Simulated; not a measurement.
# linear Fe chain: how converged is the conductance?, part 4 of 4

Aim: which of lead length, box width, cutoff and smearing moves the conductance, and what does each cost?

DFT PBE, plane waves, PAW; relaxation of a chain's period (the session's first sound run).

So far, conductance of the junction (G₀): step 3 (transmission, lattice sites 14, setting base run) 2.02; step 6 (22 atoms, lattice sites 22) 2.02; step 8 (box width 6 Å) 2.03; step 9 (box width 10 Å) 2.02; step 11 (cutoff 330 eV) 2.02.

### 12. Transmission between the leads, 14 atoms, cutoff 550 eV

Level of this step: DFT PBE, plane waves, PAW; transmission of a junction in a chain.

From the base run, the cutoff is changed: it sets the number of plane waves, and with it time and memory. Against the base run, the cutoff is 550 eV against 420.

Contents of input.yaml:

```yaml
crystal:
  lattice:
    - [7.5, 0.0, 0.0]
    - [0.0, 7.5, 0.0]
    - [0.0, 0.0, 30.7152991232]
  atoms:
    - { symbol: Fe, position: [0.5, 0.5, 0.0], spin: 2.95 }
    - { symbol: Fe, position: [0.5, 0.5, 0.07377268], spin: 2.95 }
    - { symbol: Fe, position: [0.5, 0.5, 0.14754536], spin: 2.95 }
    - { symbol: Fe, position: [0.5, 0.5, 0.22131804], spin: 2.95 }
    - { symbol: Fe, position: [0.5, 0.5, 0.295090721], spin: 2.95 }
    - { symbol: Fe, position: [0.5, 0.5, 0.368863401], spin: 2.95 }
    - { symbol: Fe, position: [0.5, 0.5, 0.442636081], spin: 2.95 }
    - { symbol: C, position: [0.5, 0.5, 0.5] }
    - { symbol: Fe, position: [0.5, 0.5, 0.557363919], spin: 2.95 }
    - { symbol: Fe, position: [0.5, 0.5, 0.631136599], spin: 2.95 }
    - { symbol: Fe, position: [0.5, 0.5, 0.704909279], spin: 2.95 }
    - { symbol: Fe, position: [0.5, 0.5, 0.77868196], spin: 2.95 }
    - { symbol: Fe, position: [0.5, 0.5, 0.85245464], spin: 2.95 }
    - { symbol: Fe, position: [0.5, 0.5, 0.92622732], spin: 2.95 }
magnetization:
  spin_polarized: true
kpoints:
  mp_grid: { grid: [1, 1, 4] }
scf:
  occupations: { method: fermi_dirac, width: 0.05 }
hamiltonian:
  xc: pbe
output:
  transmission:
    e_range: [-2, 2]
    de: 0.035
    kmesh: [1, 1]
    reduced_basis: true
    leads: [[13, 0]]
  write_potential: true
  write_density: true
  volumetric_format: npy
basis:
  ecutwfc: "550 eV"
```

On the command line:

```bash
$ dft run input.yaml --threads 4 --pin off --max-ram 8192MiB --backend cpu --events-out ev --progress --plain --runs-dir out
```

Numbers of over 12 decimals in the logs are rounded to 6 here.

The log of the run:

```text
[...]
Crystal: 14 atoms, lattice volume = 1727.736 Å³
Basis set: ecut = 550 eV, 50597 PW (Γ)
Bands: 151, of which v1, the nominal top of the filled ones, is band 106 counted from 1 (105 counted from 0)
Symmetry: 16 space group operations
[...]
k-points: 3 of 4
[...]
Starting moments: Σ|m| = 38.35 μB on 13 of 14 sites
[...]
filled         : 1.9 meV over the level at which it is neutral
    channels       : 1.000000e0 up, 5.000000e0 down
[...]
junction   : crystal 0 to crystal 0, 0.43 to 28.88 Å
    transmission   : 9.726708e-1 up, 3.071726e0 down
[...]
conductance    : 2.7841e14 S/m² at 300 K (2.7828e14 on every other energy)
[...]
resistance     : 3.5797e-4 Ω µm² beyond half of each lead's own
[key lines of the parts left out:]
SCF converged after 18 iterations
Magnetization: 41.1923 μB (126.5962 up, 85.4038 down)
Free energy (F): -58453.282588 eV
Fermi energy:    -2.003686 eV
```

It took 2.7 min on 4 threads of AMD EPYC 9R14 (Zen 4), shared host; peak memory 6.9 GiB; 9.9 min of CPU time.

The conductance is 2.02 G₀, with 1 spin-up and 5 spin-down channels open in the lead. The conductance lies +0.0 % from that of the first transmission run. The lead's Hamiltonian steps by 11.5 meV, which the program lets pass, though it counts in the error estimate.

### 13. Transmission between the leads, smearing width 0.2 eV

From the base run, the smearing is changed: with few k-points along the long cell it bears on where the Fermi level falls and on how levels near it are filled.

Edit input.yaml of step 12 so:

```diff
@@ -25,3 +25,3 @@
 scf:
-  occupations: { method: fermi_dirac, width: 0.05 }
+  occupations: { method: fermi_dirac, width: 0.2 }
 hamiltonian:
@@ -38,3 +38 @@
   volumetric_format: npy
-basis:
-  ecutwfc: "550 eV"
```

The log of the run:

```text
band count auto-derived: 167 (N_el = 212.0; filled up to band 106; 151 by the electrons, moments and atoms)
[...]
Crystal: 14 atoms, lattice volume = 1727.736 Å³
Basis set: ecut = 420 eV, 33807 PW (Γ)
Bands: 167, of which v1, the nominal top of the filled ones, is band 106 counted from 1 (105 counted from 0)
Symmetry: 16 space group operations
[...]
k-points: 3 of 4
[...]
Starting moments: Σ|m| = 38.35 μB on 13 of 14 sites
[...]
SCF iter   1: F=—  HF=-58449.882706 eV  |F-HF|=—  |Δ(HF+E_count)|=         —  Δρ=3.23e-2 (↑3.23e-2 ↓2.48e-2)  dr2=5.12e1  dr2_m=8.47e0  M=46.003 μB ∫|m|=46.084 μB  β_m=0.30  ethr=3.10e-3  ⟨swp⟩=9.7  Hψ=5036  notcnv=0  defer=14
[...]
SCF iter  22: F=-58455.056709 eV  HF=-58455.056709 eV  |F-HF|=1.71e-8  |Δ(HF+E_count)|=   1.07e-7  Δρ=1.00e-6 (↑2.68e-7 ↓1.00e-6)  dr2=2.22e-8  dr2_m=2.91e-9  M=41.105 μB ∫|m|=42.490 μB  ethr=4.71e-12  ⟨swp⟩=17.8  Hψ=5356  notcnv=0
SCF 1 converged in 22 iterations: F = -58455.056709 eV  dr2 = 2.22e-8
[...]
transmission: 76 of 456 steps passed
transmission: 114 of 456 steps passed
[...]
transmission: 456 of 456 steps passed
[...]
SCF iter   3: F=—  HF=-58455.056250 eV  |F-HF|=—  |Δ(HF+E_count)|=   5.30e-2  Δρ=1.08e-3 (↑1.40e-4 ↓1.08e-3)  dr2=1.39e-1  dr2_m=4.71e-3  M=41.094 μB ∫|m|=42.474 μB  ethr=4.72e-7  ⟨swp⟩=1.0  Hψ=2774  notcnv=0
[...]
SCF converged after 22 iterations
Magnetization: 41.1053 μB (126.5526 up, 85.4474 down)
Absolute magnetization: 42.4901 μB (∫|ρ↑−ρ↓|, with the PAW one-centre terms)
[...]
Per-site moments (μB) at R_I (Å): [(2.950503, 0.934704), (2.954648, 0.934704), (2.952544, 0.934704), (2.952268, 0.934704), (2.945091, 0.934704), (2.905174, 0.934704), (2.101608, 0.726804), (-0.338127, 0.726804), (2.101608, 0.726804), (2.905174, 0.934704), (2.945091, 0.934704), (2.952268, 0.934704), (2.952544, 0.934704), (2.954648, 0.934704)]
Free energy (F): -58455.056709 eV
[...]
Internal energy: -58451.264771 eV  (E = F + TS)
E sigma→0 (E₀):  -58453.160740 eV
Entropy (-TS):   -3.791938 eV (-270.853 meV/atom)
Fermi energy:    -2.000912 eV
[...]
--- Band table (eV; the first three rows and the last of 6) ---
  k-point 0 ↑: bands = [... 102 lower, -4.3798, -4.3365, -4.3161, -4.3160, -4.1622, -3.9336, -3.8876, -3.8876, ... 57 higher]
  k-point 1 ↑: bands = [... 102 lower, -4.3160, -4.2823, -4.2823, -4.2169, -4.1523, -3.9960, -3.9960, -3.9295, ... 57 higher]
  k-point 2 ↑: bands = [... 102 lower, -4.3160, -4.1846, -4.1694, -4.1694, -4.1093, -4.1093, -4.0465, -3.9880, ... 57 higher]
  k-point 2 ↓: bands = [... 102 lower, -1.4259, -1.4058, -1.3482, -1.3313, -1.3178, -1.3032, -1.3032, -1.3004, ... 57 higher]
--- Transmission ---
  basis      : 497 plane waves across, 38 finite elements along
  points     : 1, standing for a mesh of 1 x 1
[...]
filled         : 84.0 meV under the level at which it is neutral
    channels       : 1.000000e0 up, 4.000000e0 down
[...]
junction   : crystal 0 to crystal 0, 0.43 to 28.88 Å
    transmission   : 9.654413e-1 up, 2.982252e0 down
[...]
conductance    : 2.7345e14 S/m² at 300 K (2.7546e14 on every other energy)
[...]
resistance     : 3.9617e-4 Ω µm² beyond half of each lead's own
```

It took 3 min on 4 threads; peak memory 5.9 GiB.

The run finished; it serves as a test, and its numbers are not taken as the result.

Side by side:

| quantity | this run | sound run | difference |
| --- | --- | --- | --- |
| energy at zero smearing (eV) | -58453.16 | -58453.12 | -0.0377 |
| total moment (μB) | 41.105 | 41.191 | -0.0853 |
| absolute moment (μB) | 42.490 | 42.683 | -0.193 |
| transmission at the energy nearest the Fermi level, spin up | 0.96544 | 0.97259 | -0.00714 |
| transmission at the energy nearest the Fermi level, spin down | 2.9823 | 3.0717 | -0.0895 |
| channels at the energy nearest the Fermi level, spin down | 4 | 5 | -1 |
| step of the lead's Hamiltonian (meV) | 7 | 11.5 | -4.5 |
| conductance of the lead as this run defines it (G₀) | 2.6147 | 2.9988 | -0.384 |
| conductance of the junction (G₀) | 1.9852 | 2.0211 | -0.0359 |

One result that differs is the step of the lead's Hamiltonian, 7 meV against 11.5 meV.

### 14. Transmission between the leads, smearing width 0.02 eV

From the base run, the smearing is changed: with few k-points along the long cell it bears on where the Fermi level falls and on how levels near it are filled.

Edit input.yaml of step 13 so:

```diff
@@ -25,3 +25,3 @@
 scf:
-  occupations: { method: fermi_dirac, width: 0.2 }
+  occupations: { method: fermi_dirac, width: 0.02 }
 hamiltonian:
```

The log of the run:

```text
[...]
Crystal: 14 atoms, lattice volume = 1727.736 Å³
Basis set: ecut = 420 eV, 33807 PW (Γ)
Bands: 151, of which v1, the nominal top of the filled ones, is band 106 counted from 1 (105 counted from 0)
Symmetry: 16 space group operations
[...]
k-points: 3 of 4
[...]
Starting moments: Σ|m| = 38.35 μB on 13 of 14 sites
[...]
filled         : 1.2 meV under the level at which it is neutral
    channels       : 1.000000e0 up, 5.000000e0 down
[...]
junction   : crystal 0 to crystal 0, 0.43 to 28.88 Å
    transmission   : 9.750223e-1 up, 3.103006e0 down
[...]
conductance    : 2.7995e14 S/m² at 300 K (2.7982e14 on every other energy)
[...]
resistance     : 3.3316e-4 Ω µm² beyond half of each lead's own
[key lines of the parts left out:]
SCF converged after 17 iterations
Magnetization: 41.3398 μB (126.6699 up, 85.3301 down)
Free energy (F): -58453.144090 eV
Fermi energy:    -2.017769 eV
```

Run time: 5.6 min. Hardware: 4 threads; peak memory 5.5 GiB; 21 min of CPU time.

Transmission against energy, zero at the Fermi level:

| energy (eV) | spin up | spin down |
| --- | --- | --- |
| -2.00 | 2.73 | 0.324 |
| -1.90 | 2.74 | 0.322 |
| -1.79 | 2.74 | 0.320 |
| -1.69 | 2.70 | 0.319 |
| -1.58 | 2.62 | 0.318 |
| -1.48 | 2.51 | 0.317 |
| -1.37 | 2.35 | 0.313 |
| -1.23 | 2.04 | 0.304 |
| -1.12 | 1.21 | 1.45 |
| -1.02 | 0.494 | 1.87 |
| -0.92 | 0.539 | 1.84 |
| -0.81 | 0.652 | 1.91 |
| -0.70 | 0.754 | 2.08 |
| -0.60 | 0.841 | 2.53 |
| -0.49 | 0.911 | 2.74 |
| -0.39 | 0.961 | 2.82 |
| -0.28 | 0.991 | 2.91 |
| -0.18 | 1.000 | 2.94 |
| -0.07 | 0.990 | 3.13 |
| -0.01 | 0.975 | 3.10 |
| 0.07 | 0.955 | 3.04 |
| 0.17 | 0.918 | 3.01 |
| 0.28 | 0.877 | 3.02 |
| 0.38 | 0.837 | 3.01 |
| 0.48 | 0.800 | 3.04 |
| 0.59 | 0.767 | 3.08 |
| 0.69 | 0.738 | 3.05 |
| 0.80 | 0.712 | 3.04 |
| 0.91 | 0.691 | 3.03 |
| 1.01 | 0.671 | 3.11 |
| 1.11 | 0.654 | 3.00 |
| 1.22 | 0.638 | 2.99 |
| 1.36 | 0.616 | 2.99 |
| 1.47 | 0.751 | 2.99 |
| 1.57 | 0.936 | 2.98 |
| 1.68 | 1.07 | 2.95 |
| 1.78 | 1.16 | 2.94 |
| 1.89 | 1.22 | 0.737 |
| 1.99 | 1.26 | 1.60 |

The conductance is 2.03 G₀, with 1 spin-up and 5 spin-down channels open in the lead. The conductance lies +0.6 % from that of the first transmission run. The lead's Hamiltonian steps by 11.5 meV, which the program lets pass, though it counts in the error estimate.

### 15. The series together

Times are for 4 threads of AMD EPYC 9R14 (Zen 4), shared host. The series side by side:

| no. | setting | conductance at 300 K (G₀) | step of the lead's Hamiltonian (meV) | time | memory (GiB) |
| --- | --- | --- | --- | --- | --- |
| 1 | base run | 2.021 | 11.5 | 5.2 min | 5.5 |
| 2 | 10 atoms | 2.028 | 35.6 | 2.9 min | 3.5 |
| 3 | 22 atoms | 2.021 | 14.2 | 3.5 min | 6.4 |
| 4 | box 6 Å | 2.025 | 20.7 | 2.7 min | 3.8 |
| 5 | box 10 Å | 2.018 | 9.6 | 4.8 min | 6.6 |
| 6 | cutoff 330 eV | 2.019 | 11.3 | 3.8 min | 4.0 |
| 7 | cutoff 550 eV | 2.021 | 11.5 | 2.7 min | 6.9 |
| 8 | smearing 0.02 eV | 2.032 | 11.5 | 5.6 min | 5.5 |

The runs together, line spin up. Transmission, spin up against energy, zero at the Fermi level:

| energy (eV) | base run | 10 atoms | box 6 Å | box 10 Å | cutoff 550 eV | smearing 0.02 eV |
| --- | --- | --- | --- | --- | --- | --- |
| -2.0000 | 2.74 | 2.69 | 2.74 | 2.73 | 2.74 | 2.73 |
| -1.7550 | 2.74 | 2.65 | 2.72 | 2.75 | 2.74 | 2.74 |
| -1.5100 | 2.51 | 2.51 | 2.48 | 2.52 | 2.51 | 2.55 |
| -1.2650 | 2.13 | 2.01 | 2.07 | 2.17 | 2.13 | 2.14 |
| -0.9850 | 0.468 | 0.419 | 0.456 | 0.479 | 0.469 | 0.464 |
| -0.7400 | 0.730 | 0.734 | 0.705 | 0.743 | 0.730 | 0.722 |
| -0.4950 | 0.916 | 0.950 | 0.897 | 0.924 | 0.916 | 0.911 |
| -0.2850 | 0.993 | 1.000 | 0.986 | 0.995 | 0.992 | 0.991 |
| -0.2500 | 0.997 | 1.000 | 0.993 | 0.998 | 0.997 | 0.996 |
| -0.1800 | 1.000 | 0.994 | 1.000 | 0.999 | 1.000 | 1.000 |
| -0.1450 | 0.998 | 0.990 | 1.000 | 0.997 | 0.998 | 0.999 |
| -0.0050 | 0.973 | 0.962 | 0.981 | 0.969 | 0.973 | 0.975 |
| 0.2400 | 0.887 | 0.895 | 0.903 | 0.882 | 0.888 | 0.891 |
| 0.4850 | 0.797 | 0.825 | 0.817 | 0.792 | 0.798 | 0.800 |
| 0.7650 | 0.720 | 0.749 | 0.741 | 0.714 | 0.720 | 0.720 |
| 1.0100 | 0.672 | 0.689 | 0.694 | 0.667 | 0.672 | 0.671 |
| 1.2550 | 0.634 | 0.635 | 0.655 | 0.709 | 0.634 | 0.632 |
| 1.5000 | 0.836 | 0.768 | 0.614 | 1.14 | 0.837 | 0.816 |
| 1.7450 | 1.14 | 1.05 | 0.569 | 1.35 | 1.14 | 1.14 |

The runs together, line spin up. Table of open channels of the lead, spin up by energy, zero at the Fermi level:

| energy (eV) | base run | 10 atoms | box 6 Å | box 10 Å | cutoff 550 eV | smearing 0.02 eV |
| --- | --- | --- | --- | --- | --- | --- |
| -2.000 | 4 | 4 | 4 | 4 | 4 | 4 |
| -1.790 | 4 | 4 | 4 | 4 | 4 | 4 |
| -1.615 | 4 | 4 | 4 | 4 | 4 | 4 |
| -1.405 | 4 | 4 | 4 | 4 | 4 | 4 |
| -1.195 | 4 | 4 | 4 | 4 | 4 | 4 |
| -0.985 | 1 | 1 | 1 | 1 | 1 | 1 |
| -0.810 | 1 | 1 | 1 | 1 | 1 | 1 |
| -0.600 | 1 | 1 | 1 | 1 | 1 | 1 |
| -0.390 | 1 | 1 | 1 | 1 | 1 | 1 |
| -0.215 | 1 | 1 | 1 | 1 | 1 | 1 |
| -0.005 | 1 | 1 | 1 | 1 | 1 | 1 |
| 0.205 | 1 | 1 | 1 | 1 | 1 | 1 |
| 0.415 | 1 | 1 | 1 | 1 | 1 | 1 |
| 0.590 | 1 | 1 | 1 | 1 | 1 | 1 |
| 0.800 | 1 | 1 | 1 | 1 | 1 | 1 |
| 1.010 | 1 | 1 | 1 | 1 | 1 | 1 |
| 1.185 | 1 | 1 | 1 | 1 | 1 | 1 |
| 1.395 | 3 | 3 | 1 | 3 | 3 | 3 |
| 1.605 | 3 | 3 | 1 | 3 | 3 | 3 |
| 1.815 | 3 | 3 | 1 | 3 | 3 | 3 |

### 16. Results

```
conductance, base run         : 2.02 G₀
conductance, 10 atoms         : 2.03 G₀
conductance, 22 atoms         : 2.02 G₀
conductance, box 6 Å          : 2.03 G₀
conductance, box 10 Å         : 2.02 G₀
conductance, cutoff 330 eV    : 2.02 G₀
conductance, cutoff 550 eV    : 2.02 G₀
conductance, smearing 0.02 eV : 2.03 G₀
```

**Reading.** Against the base run the conductance moves most with smearing 0.02 eV (1 %), 10 atoms (0 %) and box 6 Å (0 %), and least with cutoff 550 eV (0.0 %). Among the settings finer than the base, smearing 0.02 eV moves it by 0.6 %, box 10 Å moves it by 0.2 %, 22 atoms moves it by 0.0 % and cutoff 550 eV moves it by 0.0 %, so the base run is converged to a few per cent in these settings. The junction was not relaxed: its bonds were set from the chain's period and covalent radii. Transport is coherent and elastic here: the atoms are frozen, so scattering by vibrations plays no part. No search over magnetic orders was made; another may lie lower. For the perfect chain only parallel moments were started; its antiparallel and spiral orders were not tested. The lead's cell of one atom keeps the chain straight and evenly spaced; a zigzag or dimerised form may lie lower.

[Logs are printed without paths, hosts, clocks, repeated set-up lines and the standing remarks that a program may print on its own settings, such as how far it seeks lower states.]

[Hosts, paths, dates, database ids (printed as entryN), source tags and the programs' standing remarks are cut or masked in the printed files.]
